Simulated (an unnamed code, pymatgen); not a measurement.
# Diffraction from Co₂P₂Ru with Ru on site 1 exchanged with Co on site 2

Space group I4/mmm (no. 139), a = 3.6052 Å, c = 9.1472 Å.

```
site  atom    x  y       z
  2a    Ru    0  0       0
  4d    Co  1/2  0     1/4
  4e     P    0  0  0.3834
```

The structure is made up (other elements in a known structure type) and was relaxed with DFT (PBE) in that symmetry; it need not be stable.

Simulated with pymatgen: kinematic powder X-ray diffraction, neutral independent atoms without anomalous dispersion, Lorentz-polarisation factor of an unpolarised beam without monochromator; no thermal factor.

Radiation: Cu Kα (mean) X-rays, λ = 1.54184 Å; lines of intensity 0.1 or more. Sites are counted in the order of the table. The series: Ru on site 1 exchanged with Co on site 2. At x = 0.25 the mixed sites hold 0.75 Ru, 0.25 Co (multiplicity 2); 0.875 Co, 0.125 Ru (multiplicity 4), and the other members scale with x.

Line positions don't change along the series; relative intensities do.

| 2θ (°) | hkl | x = 0 | 0.05 | 0.08 | 0.25 |
| --- | --- | --- | --- | --- | --- |
| 19.41 | 002 | 0.7 | 1.1 | 1.4 | 3.9 |
| 26.58 | 101 | 18.1 | 16.8 | 16.1 | 12.1 |
| 35.20 | 110 | 2.1 | 1.7 | 1.5 | 0.5 |
| 38.68 | 103 | 40.2 | 39.1 | 38.4 | 34.5 |
| 39.40 | 004 | 14.1 | 14.1 | 14.1 | 14.1 |
| 40.51 | 112 | 100.0 | 100.0 | 100.0 | 100.0 |
| 50.64 | 200 | 38.3 | 38.3 | 38.3 | 38.3 |
| 53.86 | 114 | 4.5 | 5.0 | 5.3 | 7.3 |
| 54.73 | 202 | <0.1 | 0.2 | 0.2 | 0.8 |
| 56.40 | 105 | 16.2 | 15.8 | 15.5 | 14.0 |
| 58.09 | 211 | 4.4 | 4.1 | 3.9 | 3.0 |
| 60.75 | 006 | 0.2 | 0.2 | 0.2 | 0.4 |
| 65.49 | 213 | 16.3 | 15.8 | 15.5 | 13.8 |
| 65.99 | 204 | 11.3 | 11.3 | 11.3 | 11.3 |
| 72.20 | 116 | 13.1 | 13.1 | 13.1 | 13.1 |
| 74.43 | 220 | 11.5 | 11.5 | 11.5 | 11.5 |
| 77.73 | 107 | 1.6 | 1.5 | 1.5 | 1.2 |
| 77.79 | 222 | <0.1 | <0.1 | <0.1 | 0.2 |
| 79.19 | 215 | 11.9 | 11.6 | 11.4 | 10.3 |
| 80.64 | 301 | 0.8 | 0.7 | 0.7 | 0.5 |
| 82.95 | 206 | 0.2 | 0.3 | 0.3 | 0.7 |
| 84.79 | 008 | 3.9 | 3.9 | 3.9 | 3.9 |
| 85.10 | 310 | 0.5 | 0.4 | 0.3 | 0.1 |
| 87.19 | 303 | 3.8 | 3.7 | 3.6 | 3.2 |
| 87.64 | 224 | 4.9 | 4.9 | 4.9 | 4.9 |
| 88.36 | 312 | 19.4 | 19.4 | 19.4 | 19.4 |
| 95.28 | 118 | 0.4 | 0.3 | 0.2 | <0.1 |
| 98.15 | 314 | 1.6 | 1.8 | 2.0 | 2.9 |
| 98.82 | 217 | 2.0 | 1.9 | 1.8 | 1.5 |
| 100.27 | 305 | 4.0 | 3.8 | 3.8 | 3.4 |
| 101.72 | 321 | 1.1 | 1.0 | 0.9 | 0.7 |
| 104.01 | 109 | 0.3 | 0.3 | 0.3 | 0.2 |
| 104.07 | 226 | 0.1 | 0.2 | 0.2 | 0.4 |
| 105.96 | 208 | 11.5 | 11.5 | 11.5 | 11.5 |
| 108.47 | 323 | 6.1 | 5.9 | 5.8 | 5.1 |
| 115.21 | 316 | 12.1 | 12.1 | 12.1 | 12.1 |
| 117.60 | 400 | 6.1 | 6.1 | 6.1 | 6.1 |

Among lines that reach an intensity of 2 and stay in both lists, at x = 0.25 002 rises most in proportion (0.7 to 3.9) and 110 falls most (2.1 to 0.5). Each list is scaled to its own strongest line, so a change of that line moves all others; ratios of lines are what counts.

The contrast between Ru and Co is 17 electrons for X-rays and 4.54 fm for neutrons (7.03 and 2.49 fm).

Q: Read x from I(002) = 3.07, I(110) = 0.74.

The ratio I(002)/I(110) runs 0.330 at 0, 0.659 at 0.05, 0.967 at 0.08, 7.686 at 0.25. The sample's 4.149 interpolates to 0.199 on a logarithmic scale of the ratio; the value used was 0.2.

The same ends with neutrons of λ = 2.0775 Å (isotropic B of 0.54 Å² (Ru), 0.57 Å² (Co) and 0.68 Å² (P)), 2θ from 0° to 120°, the lines of either list (24 at most); a dash means under 0.1:

| 2θ (°) | hkl | x = 0 | 0.25 |
| --- | --- | --- | --- |
| 26.25 | 002 | 4.4 | 0.4 |
| 36.08 | 101 | 0.3 | 3.4 |
| 48.09 | 110 | 43.7 | 33.7 |
| 53.00 | 103 | 83.1 | 80.5 |
| 54.03 | 004 | 0.5 | 0.6 |
| 55.61 | 112 | 77.4 | 89.9 |
| 70.38 | 200 | 76.5 | 88.9 |
| 75.21 | 114 | 17.5 | 33.8 |
| 76.54 | 202 | 2.7 | 0.2 |
| 79.09 | 105 | 66.5 | 66.5 |
| 81.72 | 211 | 0.1 | 1.6 |
| 85.90 | 006 | - | 0.8 |
| 93.57 | 213 | 74.2 | 71.7 |
| 94.41 | 204 | 1.0 | 1.2 |
| 105.10 | 116 | 16.1 | 18.7 |
| 109.16 | 220 | 49.1 | 57.1 |
| 115.45 | 107 | 1.8 | 0.8 |
| 115.56 | 222 | 2.0 | 0.2 |
| 118.36 | 215 | 100.0 | 100.0 |

Wall times in the study that this comes from, which may hold more runs than are used here (Co2P2Ru), all on 4 threads of Arm Neoverse V1, shared host:

| program | run | level | atoms | k-mesh | cutoff | runs | wall time |
| --- | --- | --- | --- | --- | --- | --- | --- |
| pymatgen | X-ray powder pattern | – | – | – | – | 5 | 1.6 s each |
| pymatgen | neutron powder pattern | – | – | – | – | 2 | 1.6 s each |
| unnamed code | cell relaxation | PBE, spin-polarised | 5 | 10×10×10 | 420 eV | 1 | 92 s |

[Logs are printed without paths, hosts, clocks, repeated set-up lines and the standing remarks that a program may print on its own settings, such as how far it seeks lower states.]

[A formula made up here can match a known compound.]
